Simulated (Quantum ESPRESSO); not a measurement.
# Band extrema and thermoelectric coefficients of AlGa3As4 (ordered alloy, x = 0.75, cubic ordering, run in its primitive cell, cell built by hand), part 5 of 7

Aim: where do the bands of AlGa3As4 (ordered alloy, x = 0.75, cubic ordering, run in its primitive cell, cell built by hand) have their extrema, how heavy are electrons and holes, and what Seebeck coefficient follows?

Quantum ESPRESSO 7.5; DFT PBEsol, scalar-relativistic, plane waves, GBRV ultrasoft pseudopotentials.

So far, gap on the ground-state mesh (eV): step 2 (a first look on a coarse mesh) 0.780; step 3 (relaxing cell and atoms, occupations fixed, SCF threshold …) 0.756. The relaxed cell has a = 5.662 Å (conventional setting).

The structure was built from a prototype and need not be the compound's stable phase.

## Step 6: Bands along a path

The levels are followed along a path through the zone.

A path through the symmetry points, for the eye.

Input file bands.in:

```
&CONTROL
  verbosity = 'high'
  calculation = 'bands'
  prefix      = 'x'
  outdir      = './tmp'
  pseudo_dir  = './pseudo'
/
&SYSTEM
  nbnd = 54
  ibrav       = 0
  nat         = 8
  ntyp        = 3
  ecutwfc     = 45.0
  ecutrho     = 270.0
  occupations = 'fixed'
/
&ELECTRONS
  diago_full_acc = .true.
  diago_thr_init = 1.0d-9
  conv_thr         = 1.0d-12
  mixing_beta      = 0.7
  electron_maxstep = 100
/
ATOMIC_SPECIES
 Ga     69.7230  Ga.upf
 Al     26.9815  Al.upf
 As     74.9216  As.upf
CELL_PARAMETERS angstrom
     5.661932921    0.000000000    0.000000000
     0.000000000    5.661932921    0.000000000
     0.000000000    0.000000000    5.661932921
ATOMIC_POSITIONS crystal
 Ga     0.000000000   0.000000000   0.500000000
 Ga     0.000000000   0.500000000   0.000000000
 Ga     0.500000000   0.000000000   0.000000000
 Al     0.500000000   0.500000000   0.500000000
 As     0.250099473   0.250099473   0.749900527
 As     0.250099473   0.749900527   0.250099473
 As     0.749900527   0.250099473   0.250099473
 As     0.749900527   0.749900527   0.749900527
K_POINTS crystal
 50
   0.000000000  0.000000000  0.000000000 1
   0.000000000  0.062500000  0.000000000 1
   0.000000000  0.125000000  0.000000000 1
   0.000000000  0.187500000  0.000000000 1
   0.000000000  0.250000000  0.000000000 1
   0.000000000  0.312500000  0.000000000 1
   0.000000000  0.375000000  0.000000000 1
   0.000000000  0.437500000  0.000000000 1
      [... 42 more points cut here ...]
```

On the command line:

```bash
$ OMP_NUM_THREADS=1 mpirun -n 4 pw.x -nk 4 -in bands.in > bands.out
```

The program printed:

```text
[banner, memory and clock lines left out]
Program PWSCF v.7.5

     Atomic positions and unit cell read from directory:
     ./tmp/x.save/

     Message from routine setup:
     using ibrav=0 with symmetry is DISCOURAGED, use correct ibrav instead

     G-vector sticks info

     bravais-lattice index     =            0
     lattice parameter (alat)  =      10.6995  a.u.
     unit-cell volume          =    1224.8722 (a.u.)^3
     number of atoms/cell      =            8
     number of atomic types    =            3
     number of electrons       =        80.00
     number of Kohn-Sham states=           54
     kinetic-energy cutoff     =      45.0000  Ry
     charge density cutoff     =     270.0000  Ry
     Exchange-correlation= SLA  PW   PSX  PSC
                           (   1   4  10   8   0   0   0)

     celldm(1)=  10.699503  celldm(2)=   0.000000  celldm(3)=   0.000000
     celldm(4)=   0.000000  celldm(5)=   0.000000  celldm(6)=   0.000000

     crystal axes: (cart. coord. in units of alat)
               a(1) = (   1.000000   0.000000   0.000000 )
               a(2) = (   0.000000   1.000000   0.000000 )
               a(3) = (   0.000000   0.000000   1.000000 )

     reciprocal axes: (cart. coord. in units 2 pi/alat)
               b(1) = (  1.000000  0.000000  0.000000 )
               b(2) = (  0.000000  1.000000  0.000000 )
               b(3) = (  0.000000  0.000000  1.000000 )

     PseudoPot. # 1 for Ga read from file:
     ./pseudo/Ga.upf
     Pseudo is Ultrasoft + core correction, Zval = 19.0
     Using radial grid of  871 points,  6 beta functions with:
                l(1) =   0
                l(2) =   0
                l(3) =   1
                l(4) =   1
                l(5) =   2
                l(6) =   2
     Q(r) pseudized with  8 coefficients,  rinner =    1.250   1.250   1.250
                                                       1.250   1.250

     PseudoPot. # 2 for Al read from file:
     ./pseudo/Al.upf
     Pseudo is Ultrasoft + core correction, Zval =  3.0
     Using radial grid of  893 points,  3 beta functions with:
                l(1) =   0
                l(2) =   1
                l(3) =   2
     Q(r) pseudized with  8 coefficients,  rinner =    0.900   0.900   0.900
                                                       0.900   0.900

     PseudoPot. # 3 for As read from file:
     ./pseudo/As.upf
     Pseudo is Ultrasoft + core correction, Zval =  5.0
     Using radial grid of  875 points,  6 beta functions with:
                l(1) =   0
                l(2) =   0
                l(3) =   1
                l(4) =   1
                l(5) =   2
                l(6) =   2
     Q(r) pseudized with  8 coefficients,  rinner =    1.300   1.300   1.300
                                                       1.300   1.300

     atomic species   valence    mass     pseudopotential
     Ga               19.00    69.72300     Ga( 1.00)
     Al                3.00    26.98150     Al( 1.00)
     As                5.00    74.92160     As( 1.00)

     24 Sym. Ops. (no inversion) found

   Cartesian axes

     site n.     atom                  positions (alat units)
         1        Ga     tau(   1) = (   0.0000000   0.0000000   0.5000000  )
         2        Ga     tau(   2) = (   0.0000000   0.5000000   0.0000000  )
         3        Ga     tau(   3) = (   0.5000000   0.0000000   0.0000000  )
         4        Al     tau(   4) = (   0.5000000   0.5000000   0.5000000  )
         5        As     tau(   5) = (   0.2500995   0.2500995   0.7499005  )
         6        As     tau(   6) = (   0.2500995   0.7499005   0.2500995  )
         7        As     tau(   7) = (   0.7499005   0.2500995   0.2500995  )
         8        As     tau(   8) = (   0.7499005   0.7499005   0.7499005  )

   Crystallographic axes

     site n.     atom                  positions (cryst. coord.)
         1        Ga     tau(   1) = (  0.0000000  0.0000000  0.5000000  )
         2        Ga     tau(   2) = (  0.0000000  0.5000000  0.0000000  )
         3        Ga     tau(   3) = (  0.5000000  0.0000000  0.0000000  )
         4        Al     tau(   4) = (  0.5000000  0.5000000  0.5000000  )
         5        As     tau(   5) = (  0.2500995  0.2500995  0.7499005  )
         6        As     tau(   6) = (  0.2500995  0.7499005  0.2500995  )
         7        As     tau(   7) = (  0.7499005  0.2500995  0.2500995  )
         8        As     tau(   8) = (  0.7499005  0.7499005  0.7499005  )

     number of k points=    50
                       cart. coord. in units 2pi/alat
        k(    1) = (   0.0000000   0.0000000   0.0000000), wk =   0.0400000
        k(    2) = (   0.0000000   0.0625000   0.0000000), wk =   0.0400000
        k(    3) = (   0.0000000   0.1250000   0.0000000), wk =   0.0400000
        k(    4) = (   0.0000000   0.1875000   0.0000000), wk =   0.0400000
        k(    5) = (   0.0000000   0.2500000   0.0000000), wk =   0.0400000
        k(    6) = (   0.0000000   0.3125000   0.0000000), wk =   0.0400000
        [...]

                       cryst. coord.
        k(    1) = (   0.0000000   0.0000000   0.0000000), wk =   0.0400000
        k(    2) = (   0.0000000   0.0625000   0.0000000), wk =   0.0400000
        k(    3) = (   0.0000000   0.1250000   0.0000000), wk =   0.0400000
        k(    4) = (   0.0000000   0.1875000   0.0000000), wk =   0.0400000
        k(    5) = (   0.0000000   0.2500000   0.0000000), wk =   0.0400000
        k(    6) = (   0.0000000   0.3125000   0.0000000), wk =   0.0400000
        [...]

     Dense  grid:    91911 G-vectors     FFT dimensions: (  60,  60,  60)

     Smooth grid:    49941 G-vectors     FFT dimensions: (  45,  45,  45)

     Dynamical RAM for                 wfc:       5.14 MB

     Dynamical RAM for     wfc (w. buffer):       5.14 MB

     Dynamical RAM for           str. fact:       4.21 MB

     Dynamical RAM for           local pot:       0.00 MB

     Dynamical RAM for          nlocal pot:      12.86 MB

     Dynamical RAM for                qrad:       3.96 MB

     Dynamical RAM for          rho,v,vnew:       9.15 MB

     Dynamical RAM for           G-vectors:       5.64 MB

     Dynamical RAM for          h,s,v(r/c):       0.53 MB

     Dynamical RAM for          <psi|beta>:       0.11 MB

     Dynamical RAM for                 psi:      10.29 MB

     Dynamical RAM for                hpsi:      10.29 MB

     Dynamical RAM for                spsi:      10.29 MB

     Dynamical RAM for      wfcinit/wfcrot:      10.36 MB

     Dynamical RAM for           addusdens:      67.67 MB

     The potential is recalculated from file :
     ./tmp/x.save/charge-density

     Starting wfcs are   56 randomized atomic wfcs

     Band Structure Calculation
     Davidson diagonalization with overlap

     Computing kpt #:     1  of    13 on this pool

     Computing kpt #:     2  of    13 on this pool

     Computing kpt #:     3  of    13 on this pool

     Computing kpt #:     4  of    13 on this pool

     Computing kpt #:     5  of    13 on this pool

     Computing kpt #:     6  of    13 on this pool

     Computing kpt #:     7  of    13 on this pool

     Computing kpt #:     8  of    13 on this pool

     Computing kpt #:     9  of    13 on this pool

     Computing kpt #:    10  of    13 on this pool

     Computing kpt #:    11  of    13 on this pool

     Computing kpt #:    12  of    13 on this pool

     Computing kpt #:    13  of    13 on this pool

     ethr =  1.00E-09,  avg # of iterations = 59.5

     End of band structure calculation

          k = 0.0000 0.0000 0.0000 (  6235 PWs)   bands (ev):

   -87.5111 -87.5111 -87.5111 -87.5107 -87.5107 -87.5107 -87.5095 -87.5095
   -87.5095  -8.1979  -8.1979  -8.1979  -8.1033  -8.1033  -8.1033  -8.0708
    -8.0708  -8.0708  -8.0656  -8.0560  -8.0560  -8.0340  -8.0340  -8.0287
    -6.0068  -3.6275  -3.6275  -3.6275  -0.2186  -0.2186   0.5374   3.9543
     3.9543   3.9543   3.9680   3.9680   3.9680   6.5076   6.5076   6.5076
     7.2635   7.8798   7.8798   7.8798   8.0101   8.0101   8.7980  10.3512
    10.3512  10.3512  14.2291  16.2668  16.2668  16.6457

          k = 0.0000 0.0625 0.0000 (  6259 PWs)   bands (ev):

   -87.5111 -87.5111 -87.5110 -87.5109 -87.5108 -87.5108 -87.5098 -87.5096
   -87.5096  -8.1976  -8.1976  -8.1975  -8.1042  -8.1033  -8.1033  -8.0713
    -8.0713  -8.0708  -8.0653  -8.0559  -8.0557  -8.0342  -8.0340  -8.0289
    -5.9920  -3.6718  -3.6255  -3.6255  -0.2117  -0.1731   0.5612   3.9097
     3.9264   3.9264   3.9292   3.9783   3.9783   6.2222   6.4603   6.4603
     7.5319   7.8747   7.9565   7.9565   8.0891   8.0949   8.8610  10.2924
    10.4191  10.4191  14.3203  16.0077  16.2619  16.4725

          k = 0.0000 0.1250 0.0000 (  6239 PWs)   bands (ev):

   -87.5110 -87.5110 -87.5108 -87.5108 -87.5108 -87.5107 -87.5098 -87.5097
   -87.5097  -8.1966  -8.1966  -8.1962  -8.1069  -8.1030  -8.1030  -8.0730
    -8.0730  -8.0711  -8.0644  -8.0557  -8.0547  -8.0349  -8.0340  -8.0295
    -5.9479  -3.7957  -3.6200  -3.6200  -0.1917  -0.0539   0.6396   3.7887
[...]
10.6124  10.6124  14.5726  15.4737  15.9994  15.9994

          k = 0.0000 0.1875 0.0000 (  6243 PWs)   bands (ev):

[...]
3.6713   3.7135   3.7135   4.1011   4.1011   5.2145   6.1318   6.1318
     7.8567   8.4738   8.5244   8.5244   8.5536   8.7068   9.3606   9.9130
    10.9062  10.9062  14.7737  15.0608  15.3389  15.3389

     [... levels at further points cut ...]
          k = 0.5000 0.5000 0.0000 (  6216 PWs)   bands (ev):

   -87.5108 -87.5108 -87.5108 -87.5107 -87.5107 -87.5106 -87.5098 -87.5098
   -87.5096  -8.1953  -8.1643  -8.1643  -8.1622  -8.0964  -8.0964  -8.0960
    -8.0936  -8.0935  -8.0438  -8.0437  -8.0430  -8.0430  -8.0417  -8.0417
    -4.4922  -4.4873  -4.4873  -4.2635   0.9291   0.9291   0.9720   1.6923
     3.2162   3.2527   3.2527   3.2951   5.3444   5.3713   5.3713   5.4289
     9.1579   9.2894   9.2894   9.6600  11.9980  11.9980  12.1532  12.1945
    12.2072  12.2072  12.2496  12.2571  12.2585  12.3209

     XML data file, pseudopotentials, collected wavefunctions
```

The job ended after 61 s (4 MPI ranks of Intel Xeon Platinum 8375C at 2.90GHz (Ice Lake), shared host; peak memory 0.14 GiB; 4 min of CPU time).

Electronic bands along the path, in eV, zero at the Fermi or highest occupied level of the dense run; v1 is the highest filled band, c1 the lowest empty one:

| point | v4 | v3 | v2 | v1 | c1 | c2 | c3 | c4 |
| --- | --- | --- | --- | --- | --- | --- | --- | --- |
| Γ | -2.54 | 0.00 | 0.00 | 0.00 | 0.76 | 1.37 | 1.37 | 1.37 |
| halfway | -2.30 | -1.81 | -0.61 | -0.61 | 1.42 | 2.23 | 2.46 | 2.46 |
| X | -1.65 | -1.65 | -1.54 | -1.54 | 1.95 | 2.13 | 3.27 | 3.32 |
| halfway | -2.21 | -2.19 | -1.24 | -1.18 | 2.95 | 3.14 | 3.32 | 3.48 |
| M | -1.16 | -1.14 | -1.14 | -1.08 | 2.65 | 2.78 | 2.78 | 3.15 |
| halfway | -2.35 | -2.14 | -1.28 | -0.24 | 1.91 | 2.40 | 2.56 | 2.76 |
| Γ | -2.54 | 0.00 | 0.00 | 0.00 | 0.76 | 1.37 | 1.37 | 1.37 |
| halfway | -1.93 | -1.91 | -0.62 | -0.62 | 1.62 | 2.10 | 2.10 | 2.50 |
| R | -1.05 | -1.01 | -1.01 | -1.01 | 0.98 | 0.98 | 0.98 | 1.93 |
| halfway | -1.68 | -1.61 | -1.39 | -1.30 | 2.23 | 2.45 | 3.00 | 3.44 |
| X | -1.65 | -1.65 | -1.54 | -1.54 | 1.95 | 2.13 | 3.27 | 3.32 |
| jump to R | -1.05 | -1.01 | -1.01 | -1.01 | 0.98 | 0.98 | 0.98 | 1.93 |
| halfway | -1.11 | -1.10 | -1.10 | -1.04 | 2.06 | 2.12 | 2.12 | 2.82 |
| M | -1.16 | -1.14 | -1.14 | -1.08 | 2.65 | 2.78 | 2.78 | 3.15 |

The path shows a direct gap of 0.76 eV (valence top at Γ, conduction bottom at Γ).

(Continued in part 6 of 7.)

[Launcher and loader lines and one remark on files are left out of these logs.]

[Logs are printed without paths, hosts, clocks, repeated set-up lines and the standing remarks that a program may print on its own settings, such as how far it seeks lower states.]

[Hosts, paths, dates, database ids (printed as entryN), source tags and the programs' standing remarks are cut or masked in the printed files.]
